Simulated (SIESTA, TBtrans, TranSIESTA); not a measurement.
# Transport through two Na(100) faces with their outer planes 2.6 Å apart, first of a series, part 2 of 3

Aim: the trend of the conductance over a series that starts from two Na(100) faces with their outer planes 2.6 Å apart. The current runs along the third cell vector; the first and last atoms are layers of the leads.

SIESTA 5.4.2, TranSIESTA 5.4.2 and TBtrans 5.4.2; LDA, numerical atomic orbitals (SZP), PseudoDojo norm-conserving files converted to PSML; Green functions with half-infinite leads (the session's first sound run).

So far. Step 2 (Bulk run of the lead): SIESTA lists orbital radii in bohr. The longest on the lead's atoms, 8.74 bohr, is 4.62 Å, so two such orbitals overlap up to 9.25 Å; the nearest atoms of layers two apart are 10.91 Å apart. The projectors of the pseudopotentials let the Hamiltonian reach a little farther than the overlap. Step 3 (Self-consistent junction, 0 V, case gap 2.6 Å): The open region is not held to a fixed charge; it ends 0.0011 electron over neutrality, which is small.

## Step 4: Transmission at zero bias, case gap 2.6 Å

This step: LDA, numerical atomic orbitals (SZP), PseudoDojo norm-conserving files converted to PSML; open system by non-equilibrium Green functions (TBtrans 5.4.2).

T(E) comes from the Green function of the saved Hamiltonian with both leads attached, energy by energy.

TBT.fdf

```
TS.Voltage 0 eV
%block TBT.k
  12 0 0 0.0
  0 12 0 0.0
  0 0 1 0.0
%endblock TBT.k
%block TBT.Contour.line
  from -1.02 eV to 1.02 eV
  delta 0.04 eV
  method mid-rule
%endblock TBT.Contour.line
TBT.T.Bulk true
TBT.DOS.Gf true
TBT.T.Eig 0
TBT.Elecs.Eta 0.0001 eV
%include DEV.fdf
```

Run with:

```
$ OMP_NUM_THREADS=1 mpirun -n 4 tbtrans TBT.fdf > s0.tbt0.out
```

Output:

```text
[set-up: chosen lines alone; mixer, timer, moment and ruler lines and repeats of a warning are left out throughout]
                           *  WELCOME TO TBtrans  *
reinit: Reading from file TBT.fdf
reinit: System Label: DEV
tbt: Number of transport k-points = 74
tbt: Electronic temperature (reference)             =  300.0000 K
tbt: No applied bias
tbt:           >> Electrodes <<
tbt: >> Left
tbt:   Chemical shift                               =    0.000000 eV
tbt:   Electronic temperature                       =  300.000000 K
tbt:   Electrode self-energy imaginary Eta          =  0.1000E-03 eV
tbt: >> Right
tbt:   Chemical shift                               =    0.000000 eV
tbt:   Electronic temperature                       =  300.000000 K
tbt:   Electrode self-energy imaginary Eta          =  0.1000E-03 eV
ts:              >> TBtrans contour <<
 Left principal cell is perfect!
 Right principal cell is perfect!
Region (4): [A]-device
  [ 5 -- 8 ]
  [ 1 -- 4 ]
  [ 5 -- 8 ]
  [ 9 -- 12 ]
  [ 5 -- 8 ]
Region (2): [TRI] device region
tbt: [memory] sum of electrode and sparse: 812.000 kB
tbt: Estimated file size of DEV.TBT.nc: 1.430 MB
[...]
Currents (ensure entire Fermi function window):
Left -> Right, V [V] / I [A]:  0.00000     V /  0.00000     A
Left -> Right, V [V] / P [W]:  0.00000     V /  0.00000     W
```

It took 9.7 s on 4 MPI ranks of Arm Neoverse N1, shared host; peak memory 0.17 GiB.

This step gave:

```yaml
transmission_at_the_fermi_level: 1.134
open_channels_of_the_lead: 1.229
conductance: 1.132 G₀
conductance_per_area: 4.97e14 S/m²
thermopower: -2.210 μV/K
```

One spin. The transmission by energy, zero at the Fermi level:

```tsv
energy (eV)	transmission
-1.000	0.749
-0.920	0.770
-0.800	0.828
-0.720	0.862
-0.600	0.891
-0.520	0.924
-0.440	0.942
-0.320	0.968
-0.240	1.01
-0.160	1.05
-0.040	1.12
0.000	1.13
0.040	1.15
0.160	1.17
0.240	1.20
0.320	1.22
0.440	1.26
0.520	1.28
0.600	1.33
0.720	1.39
0.760	1.40
0.800	1.40
0.920	1.33
1.000	1.19
```

At the mean Fermi level; k in fractions of b1, b2. Transmission by k, the first 40 of 74 rows:

```tsv
k1	k2	weight	t
-0.4167	0	0.01389	1.786
-0.3333	0	0.01389	0.9955
-0.25	0	0.01389	0.9986
-0.1667	0	0.01389	0.9996
-0.08333	0	0.01389	0.9999
0	0	0.006944	0.9999
0.5	0	0.006944	1.915
-0.4167	0.08333	0.01389	1.749
-0.3333	0.08333	0.01389	0.9947
-0.25	0.08333	0.01389	0.9983
-0.1667	0.08333	0.01389	0.9995
-0.08333	0.08333	0.01389	0.9998
0	0.08333	0.01389	0.9999
0.08333	0.08333	0.01389	0.9998
0.1667	0.08333	0.01389	0.9995
0.25	0.08333	0.01389	0.9983
0.3333	0.08333	0.01389	0.9947
0.4167	0.08333	0.01389	1.749
0.5	0.08333	0.01389	1.906
-0.4167	0.1667	0.01389	1.534
-0.3333	0.1667	0.01389	0.9921
-0.25	0.1667	0.01389	0.9969
-0.1667	0.1667	0.01389	0.9988
-0.08333	0.1667	0.01389	0.9995
0	0.1667	0.01389	0.9996
0.08333	0.1667	0.01389	0.9995
0.1667	0.1667	0.01389	0.9988
0.25	0.1667	0.01389	0.9969
0.3333	0.1667	0.01389	0.9921
0.4167	0.1667	0.01389	1.534
0.5	0.1667	0.01389	1.872
-0.4167	0.25	0.01389	0.9668
-0.3333	0.25	0.01389	0.9865
-0.25	0.25	0.01389	0.9938
-0.1667	0.25	0.01389	0.9969
-0.08333	0.25	0.01389	0.9983
0	0.25	0.01389	0.9986
0.08333	0.25	0.01389	0.9983
0.1667	0.25	0.01389	0.9969
0.25	0.25	0.01389	0.9938
```

Mulliken DOS an atom, one spin over height of the atomic layer and energy from the Fermi level.

Ten even steps from '0' (0.147 states/eV) to '9' (0.320 states/eV), each cell a mean:
```
3773
5995
6996
5885
4884
2662
2662
2552
2552
2552
2552
3663
2552
1441
0330
0330
0330
0330
0330
1331
0220
0220
```
Columns: height of the atomic layer (Å) from 9.45 to 16.2 (not evenly spaced); rows upwards: energy from the Fermi level (eV) from -1 to 1.

One spin. Open channels of the lead against energy, zero at the Fermi level:

```tsv
energy (eV)	open channels of the lead
-1.000	0.840
-0.960	0.840
-0.880	0.895
-0.840	0.895
-0.800	0.951
-0.720	0.951
-0.680	0.951
-0.640	0.951
-0.560	1.01
-0.520	1.01
-0.440	1.01
-0.400	1.01
-0.360	1.03
-0.280	1.12
-0.240	1.12
-0.200	1.12
-0.120	1.23
-0.080	1.23
-0.040	1.23
0.000	1.23
0.040	1.23
0.080	1.23
0.120	1.23
0.200	1.28
0.240	1.28
0.280	1.28
0.360	1.34
0.400	1.34
0.440	1.34
0.520	1.37
0.560	1.48
0.640	1.48
0.680	1.48
0.720	1.48
0.800	1.52
0.840	1.46
0.880	1.44
0.960	1.33
1.000	1.27
```

One spin; device region. The density of states, device by energy, zero at the Fermi level; read off at these points:

```tsv
energy (eV)	density of states, device (states/eV)
-1.000	0.687
-0.960	0.673
-0.880	0.706
-0.840	0.709
-0.800	0.777
-0.720	0.757
-0.680	0.737
-0.640	0.718
-0.560	0.762
-0.520	0.754
-0.440	0.723
-0.400	0.706
-0.360	0.720
-0.280	0.813
-0.240	0.823
-0.200	0.813
-0.120	0.929
-0.080	0.938
-0.040	0.926
0.000	0.907
0.040	0.887
0.080	0.866
0.120	0.847
0.200	0.890
0.240	0.884
0.280	0.870
0.360	0.910
0.400	0.917
0.440	0.908
0.520	0.911
0.560	0.955
0.640	1.06
0.680	1.06
0.720	1.06
0.760	1.16
0.800	1.15
0.840	1.09
0.880	1.06
0.920	1.13
0.960	0.974
1.000	0.908
```

The conductance is 1.13 G0. By hand: With G0 = 2e²/h = 77.48 µS, G = 1.13 × 77.48 µS = 87.7 µS, a resistance of 11.4 kΩ a cell. Mott's formula S = −(π²k²T/3e) d ln T/dE has the factor 7.33 µV/K × eV at 300 K; T(−0.05 eV) = 1.115 and T(+0.05 eV) = 1.148 give a slope of 0.287 per eV and S ≈ -2.11 µV/K, against -2.21 from the full integral. Per area that is a resistance of 0.00201 Ω µm², or 0.159 fΩ m² once the contact resistance of the lead's 1.229 channels (thermal mean) is taken off.

## Step 5: Self-consistent junction, 0 V, case gap 3.1 Å

This step: LDA, numerical atomic orbitals (SZP), PseudoDojo norm-conserving files converted to PSML; open system by non-equilibrium Green functions (TranSIESTA 5.4.2).

Changed here: gap 3.1 Å.

DEV.fdf

```
SystemLabel DEV
NumberOfAtoms 12
NumberOfSpecies 1
%block ChemicalSpeciesLabel
  1 11 Na
%endblock ChemicalSpeciesLabel
LatticeConstant 1.0 Ang
%block LatticeVectors
  4.200000 0.000000 0.000000
  0.000000 4.200000 0.000000
  0.000000 0.000000 26.200000
%endblock LatticeVectors
AtomicCoordinatesFormat Ang
%block AtomicCoordinatesAndAtomicSpecies
  0.000000 0.000000 1.050000 1
  2.100000 2.100000 3.150000 1
  0.000000 0.000000 5.250000 1
  2.100000 2.100000 7.350000 1
  0.000000 0.000000 9.450000 1
  2.100000 2.100000 11.550000 1
  0.000000 0.000000 14.650000 1
  2.100000 2.100000 16.750000 1
  0.000000 0.000000 18.850000 1
  2.100000 2.100000 20.950000 1
  0.000000 0.000000 23.050000 1
  2.100000 2.100000 25.150000 1
%endblock AtomicCoordinatesAndAtomicSpecies
XC.Functional LDA
XC.Authors PW92
PAO.BasisSize SZP
PAO.EnergyShift 0.01 Ry
PAO.SplitNorm 0.15
Mesh.Cutoff 300 Ry
ElectronicTemperature 300 K
Spin non-polarized
MaxSCFIterations 200
SCF.MustConverge true
SCF.DM.Tolerance 0.002
SCF.H.Tolerance 0.03 eV
TS.SCF.DM.Tolerance 0.0001
TS.SCF.H.Tolerance 2.205e-04 Ry
SCF.Mixer.Method Pulay
SCF.Mixer.Weight 0.05
SCF.Mixer.History 10
WriteMullikenPop 1
%block kgrid.MonkhorstPack
  6 0 0 0.0
  0 6 0 0.0
  0 0 2 0.0
%endblock kgrid.MonkhorstPack
%block TS.Elecs
  Left
  Right
%endblock TS.Elecs
%block TS.Elec.Left
  HS ELEC.TSHS
  DM-init bulk
  chemical-potential Left
  semi-inf-direction -A3
  electrode-position 1
  bulk true
  Eta 0.0001 eV
  Out-of-core true
  tbt.Out-of-core false
%endblock TS.Elec.Left
%block TS.Elec.Right
  HS ELEC.TSHS
  DM-init bulk
  chemical-potential Right
  semi-inf-direction +A3
  electrode-position end -1
  bulk true
  Eta 0.0001 eV
  Out-of-core true
  tbt.Out-of-core false
%endblock TS.Elec.Right
%block TS.ChemPots
  Left
  Right
%endblock TS.ChemPots
%block TS.ChemPot.Left
  mu V/2
  contour.eq
    begin
      C-Left
      T-Left
    end
%endblock TS.ChemPot.Left
%block TS.Contour.C-Left
  part circle
  from -80.0 eV + V/2 to -10 kT + V/2
  points 40
  method g-legendre
%endblock TS.Contour.C-Left
%block TS.Contour.T-Left
  part tail
  from prev to inf
  points 10
  method g-fermi
%endblock TS.Contour.T-Left
%block TS.ChemPot.Right
  mu -V/2
  contour.eq
    begin
      C-Right
      T-Right
    end
%endblock TS.ChemPot.Right
%block TS.Contour.C-Right
  part circle
  from -80.0 eV - V/2 to -10 kT - V/2
  points 40
  method g-legendre
%endblock TS.Contour.C-Right
%block TS.Contour.T-Right
  part tail
  from prev to inf
  points 10
  method g-fermi
%endblock TS.Contour.T-Right
TS.Elecs.Neglect.Principal true
TS.Contours.Eq.Pole 2.5 eV
%block TS.Contours.nEq
  neq
%endblock TS.Contours.nEq
%block TS.Contour.nEq.neq
  part line
  from -|V|/2 - 5 kT to |V|/2 + 5 kT
  delta 0.02 eV
  method mid-rule
%endblock TS.Contour.nEq.neq
Diag.ParallelOverK true
SaveElectrostaticPotential true
DM.UseSaveDM true
SolutionMethod transiesta
TS.Voltage 0 eV
TS.SCF.dQ.Converge false
TS.Contours.nEq.Eta 0.005 eV
```

Run with:

```
$ OMP_NUM_THREADS=1 mpirun -n 4 siesta DEV.fdf > s1.scf0.out
```

Output:

```text
[...]
initatomlists: Number of atoms, orbitals, and projectors:     12    96    96
siesta: k-grid: Number of k-points = 46
ts: Voltage                                         =    0.0000 Volts
Attempting to read DM, EDM from TSDE file... Failed...
Attempting to read DM from file... Failed...
InitMesh: MESH = 48 x 48 x 288 = 663552
[...]
iscf     Eharris(eV)        E_KS(eV)     FreeEng(eV)     dDmax    Ef(eV) dHmax(eV)
[...]
ts-scf:   15   -17689.670181   -17689.728598   -17689.728598  0.000486 -3.411721  0.133717
[...]
ts-scf:   17   -17689.931590   -17689.830234   -17689.830234  0.000879 -3.411721  0.007842
ts-q:    35.779    35.813     0.203    35.813     0.203 -0.221E-02
ts-scf:   18   -17689.819092   -17689.824695   -17689.824695  0.000049 -3.411721  0.000106
[...]
SCF Convergence by DM+H criterion
max |DM_out - DM_in|         :     0.0000489087
max |H_out - H_in|      (eV) :     0.0001063406
     Q(TS) - Q(dev)          :    -0.0022140737
SCF cycle converged after 18 iterations
Total charge                  [Q]  :    107.99779
Excess charge                [dQ]  : -2.21407E-03
siesta:         Total =  -14886.166858
siesta:         Fermi =      -3.411721
Job completed
```

The job ended after 30 s (4 MPI ranks; peak memory 0.85 GiB).

The open region is not held to a fixed charge; it ends 0.0022 electron under neutrality, which is small.

## Step 6: T(E) at 0 V, case gap 3.1 Å

This step: LDA, numerical atomic orbitals (SZP), PseudoDojo norm-conserving files converted to PSML; open system by non-equilibrium Green functions (TBtrans 5.4.2).

TBT.fdf is that of step 4.

Run with:

```
$ OMP_NUM_THREADS=1 mpirun -n 4 tbtrans TBT.fdf > s1.tbt0.out
```

Output:

```text
[set-up: chosen lines alone; mixer, timer, moment and ruler lines and repeats of a warning are left out throughout]
                           *  WELCOME TO TBtrans  *
reinit: Reading from file TBT.fdf
reinit: System Label: DEV
tbt: Number of transport k-points = 74
tbt: Electronic temperature (reference)             =  300.0000 K
tbt: No applied bias
tbt:           >> Electrodes <<
tbt: >> Left
tbt:   Chemical shift                               =    0.000000 eV
tbt:   Electronic temperature                       =  300.000000 K
[...]
tbt:   Chemical shift                               =    0.000000 eV
tbt:   Electronic temperature                       =  300.000000 K
tbt:   Electrode self-energy imaginary Eta          =  0.1000E-03 eV
ts:              >> TBtrans contour <<
 Left principal cell is perfect!
 Right principal cell is perfect!
Region (4): [A]-device
  [ 5 -- 8 ]
  [ 1 -- 4 ]
  [ 5 -- 8 ]
  [ 9 -- 12 ]
  [ 5 -- 8 ]
Region (2): [TRI] device region
tbt: [memory] sum of electrode and sparse: 812.000 kB
tbt: Estimated file size of DEV.TBT.nc: 1.430 MB
[...]
Currents (ensure entire Fermi function window):
Left -> Right, V [V] / I [A]:  0.00000     V /  0.00000     A
Left -> Right, V [V] / P [W]:  0.00000     V /  0.00000     W
```

It took 9.7 s on 4 MPI ranks; peak memory 0.17 GiB.

One spin. The transmission by energy, zero at the Fermi level:

```tsv
energy (eV)	transmission
-1.000	0.593
-0.920	0.620
-0.800	0.666
-0.720	0.697
-0.600	0.737
-0.520	0.767
-0.440	0.792
-0.320	0.827
-0.240	0.857
-0.160	0.887
-0.040	0.939
0.000	0.955
0.040	0.971
0.160	1.01
0.240	1.04
0.320	1.07
0.440	1.11
0.520	1.13
0.600	1.16
0.720	1.21
0.760	1.22
0.800	1.21
0.920	1.15
1.000	1.04
```

The conductance is 0.955 G0, 16 % under that of the case gap 2.6 Å. By hand: Mott's formula S = −(π²k²T/3e) d ln T/dE has the factor 7.33 µV/K × eV at 300 K; T(−0.05 eV) = 0.9350 and T(+0.05 eV) = 0.9742 give a slope of 0.411 per eV and S ≈ -3.01 µV/K, against -3.01 from the full integral. Per area that is a resistance of 0.00238 Ω µm², or 0.532 fΩ m² once the contact resistance of the lead's 1.229 channels (thermal mean) is taken off.

## Step 7: The junction at zero bias, case gap 3.6 Å

This step: LDA, numerical atomic orbitals (SZP), PseudoDojo norm-conserving files converted to PSML; open system by non-equilibrium Green functions (TranSIESTA 5.4.2).

Changed here: gap 3.6 Å.

Changes to DEV.fdf since step 5:

```diff
@@ -10,3 +10,3 @@
   0.000000 4.200000 0.000000
-  0.000000 0.000000 26.200000
+  0.000000 0.000000 26.700000
 %endblock LatticeVectors
@@ -20,8 +20,8 @@
   2.100000 2.100000 11.550000 1
-  0.000000 0.000000 14.650000 1
-  2.100000 2.100000 16.750000 1
-  0.000000 0.000000 18.850000 1
-  2.100000 2.100000 20.950000 1
-  0.000000 0.000000 23.050000 1
-  2.100000 2.100000 25.150000 1
+  0.000000 0.000000 15.150000 1
+  2.100000 2.100000 17.250000 1
+  0.000000 0.000000 19.350000 1
+  2.100000 2.100000 21.450000 1
+  0.000000 0.000000 23.550000 1
+  2.100000 2.100000 25.650000 1
 %endblock AtomicCoordinatesAndAtomicSpecies
```

Run with:

```
$ OMP_NUM_THREADS=1 mpirun -n 4 siesta DEV.fdf > s2.scf0.out
```

Output:

```text
[...]
initatomlists: Number of atoms, orbitals, and projectors:     12    96    96
siesta: k-grid: Number of k-points = 46
ts: Voltage                                         =    0.0000 Volts
Attempting to read DM, EDM from TSDE file... Failed...
Attempting to read DM from file... Failed...
InitMesh: MESH = 48 x 48 x 288 = 663552
[...]
iscf     Eharris(eV)        E_KS(eV)     FreeEng(eV)     dDmax    Ef(eV) dHmax(eV)
[...]
ts-scf:   13   -17689.886087   -17689.819245   -17689.819245  0.000591 -3.417183  0.064981
[...]
ts-scf:   15   -17689.786378   -17689.776205   -17689.776205  0.000106 -3.417183  0.008069
ts-q:    35.759    35.813     0.213    35.813     0.213 -0.278E-02
ts-scf:   16   -17689.765897   -17689.771089   -17689.771089  0.000049 -3.417183  0.000443
[...]
SCF Convergence by DM+H criterion
max |DM_out - DM_in|         :     0.0000485682
max |H_out - H_in|      (eV) :     0.0004426594
     Q(TS) - Q(dev)          :    -0.0027802483
SCF cycle converged after 16 iterations
Total charge                  [Q]  :    107.99722
Excess charge                [dQ]  : -2.78025E-03
siesta:         Total =  -14886.113252
siesta:         Fermi =      -3.417183
Job completed
```

Wall time 29 s (4 MPI ranks); peak memory 0.86 GiB.

The open region is not held to a fixed charge; it ends 0.0028 electron under neutrality, which is small.

## Step 8: T(E) at 0 V, case gap 3.6 Å

This step: LDA, numerical atomic orbitals (SZP), PseudoDojo norm-conserving files converted to PSML; open system by non-equilibrium Green functions (TBtrans 5.4.2).

TBT.fdf is that of step 6.

Run with:

```
$ OMP_NUM_THREADS=1 mpirun -n 4 tbtrans TBT.fdf > s2.tbt0.out
```

Output:

```text
[set-up: chosen lines alone; mixer, timer, moment and ruler lines and repeats of a warning are left out throughout]
                           *  WELCOME TO TBtrans  *
reinit: Reading from file TBT.fdf
reinit: System Label: DEV
tbt: Number of transport k-points = 74
tbt: Electronic temperature (reference)             =  300.0000 K
tbt: No applied bias
tbt:           >> Electrodes <<
tbt: >> Left
tbt:   Chemical shift                               =    0.000000 eV
tbt:   Electronic temperature                       =  300.000000 K
[...]
tbt:   Chemical shift                               =    0.000000 eV
tbt:   Electronic temperature                       =  300.000000 K
tbt:   Electrode self-energy imaginary Eta          =  0.1000E-03 eV
ts:              >> TBtrans contour <<
 Left principal cell is perfect!
 Right principal cell is perfect!
Region (4): [A]-device
  [ 5 -- 8 ]
  [ 1 -- 4 ]
  [ 5 -- 7 ]
  [ 9 -- 12 ]
  [ 6 -- 8 ]
Region (2): [TRI] device region
tbt: [memory] sum of electrode and sparse: 807.000 kB
tbt: Estimated file size of DEV.TBT.nc: 1.430 MB
[...]
Currents (ensure entire Fermi function window):
Left -> Right, V [V] / I [A]:  0.00000     V /  0.00000     A
Left -> Right, V [V] / P [W]:  0.00000     V /  0.00000     W
```

Wall time 9.6 s (4 MPI ranks); peak memory 0.18 GiB.

One spin. Transmission against energy, zero at the Fermi level:

```tsv
energy (eV)	transmission
-1.000	0.428
-0.920	0.453
-0.800	0.493
-0.720	0.520
-0.600	0.560
-0.520	0.588
-0.440	0.614
-0.320	0.652
-0.240	0.679
-0.160	0.707
-0.040	0.751
0.000	0.766
0.040	0.781
0.160	0.823
0.240	0.852
0.320	0.880
0.440	0.922
0.520	0.950
0.600	0.979
0.720	1.02
0.760	1.03
0.800	1.03
0.920	0.973
1.000	0.885
```

The conductance is 0.766 G0, 32 % under that of the case gap 2.6 Å. By hand: Mott's formula S = −(π²k²T/3e) d ln T/dE has the factor 7.33 µV/K × eV at 300 K; T(−0.05 eV) = 0.7477 and T(+0.05 eV) = 0.7841 give a slope of 0.476 per eV and S ≈ -3.49 µV/K, against -3.49 from the full integral. Per area that is a resistance of 0.00297 Ω µm², or 1.12 fΩ m² once the contact resistance of the lead's 1.229 channels (thermal mean) is taken off.

## Step 9: Self-consistent junction, 0 V, case gap 4.1 Å

This step: LDA, numerical atomic orbitals (SZP), PseudoDojo norm-conserving files converted to PSML; open system by non-equilibrium Green functions (TranSIESTA 5.4.2).

Changed here: gap 4.1 Å.

Changes to DEV.fdf since step 7:

```diff
@@ -10,3 +10,3 @@
   0.000000 4.200000 0.000000
-  0.000000 0.000000 26.700000
+  0.000000 0.000000 27.200000
 %endblock LatticeVectors
@@ -20,8 +20,8 @@
   2.100000 2.100000 11.550000 1
-  0.000000 0.000000 15.150000 1
-  2.100000 2.100000 17.250000 1
-  0.000000 0.000000 19.350000 1
-  2.100000 2.100000 21.450000 1
-  0.000000 0.000000 23.550000 1
-  2.100000 2.100000 25.650000 1
+  0.000000 0.000000 15.650000 1
+  2.100000 2.100000 17.750000 1
+  0.000000 0.000000 19.850000 1
+  2.100000 2.100000 21.950000 1
+  0.000000 0.000000 24.050000 1
+  2.100000 2.100000 26.150000 1
 %endblock AtomicCoordinatesAndAtomicSpecies
```

Run with:

```
$ OMP_NUM_THREADS=1 mpirun -n 4 siesta DEV.fdf > s3.scf0.out
```

Output:

```text
[...]
initatomlists: Number of atoms, orbitals, and projectors:     12    96    96
siesta: k-grid: Number of k-points = 46
ts: Voltage                                         =    0.0000 Volts
Attempting to read DM, EDM from TSDE file... Failed...
Attempting to read DM from file... Failed...
InitMesh: MESH = 48 x 48 x 288 = 663552
[...]
iscf     Eharris(eV)        E_KS(eV)     FreeEng(eV)     dDmax    Ef(eV) dHmax(eV)
[...]
ts-scf:   11   -17689.747416   -17689.732953   -17689.732953  0.000257 -3.412515  0.012248
[...]
ts-scf:   13   -17689.721493   -17689.729262   -17689.729262  0.000122 -3.412515  0.000141
ts-q:    35.745    35.813     0.220    35.813     0.220 -0.231E-02
ts-scf:   14   -17689.727349   -17689.728313   -17689.728313  0.000013 -3.412515  0.002082
[...]
SCF Convergence by DM+H criterion
max |DM_out - DM_in|         :     0.0000128054
max |H_out - H_in|      (eV) :     0.0020815947
     Q(TS) - Q(dev)          :    -0.0023082562
SCF cycle converged after 14 iterations
Total charge                  [Q]  :    107.99769
Excess charge                [dQ]  : -2.30826E-03
siesta:         Total =  -14886.070476
siesta:         Fermi =      -3.412515
Job completed
```

Run time: 24 s. Hardware: 4 MPI ranks; peak memory 0.85 GiB.

The open region is not held to a fixed charge; it ends 0.0023 electron under neutrality, which is small.

[end of part 2 of 3]

[Logs are printed without paths, hosts, clocks, repeated set-up lines and the standing remarks that a program may print on its own settings, such as how far it seeks lower states.]

[Hosts, paths, dates, database ids (printed as entryN), source tags and the programs' standing remarks are cut or masked in the printed files.]

[The hand estimate by Mott's formula is printed only where it lies within 25 % of the full integral.]
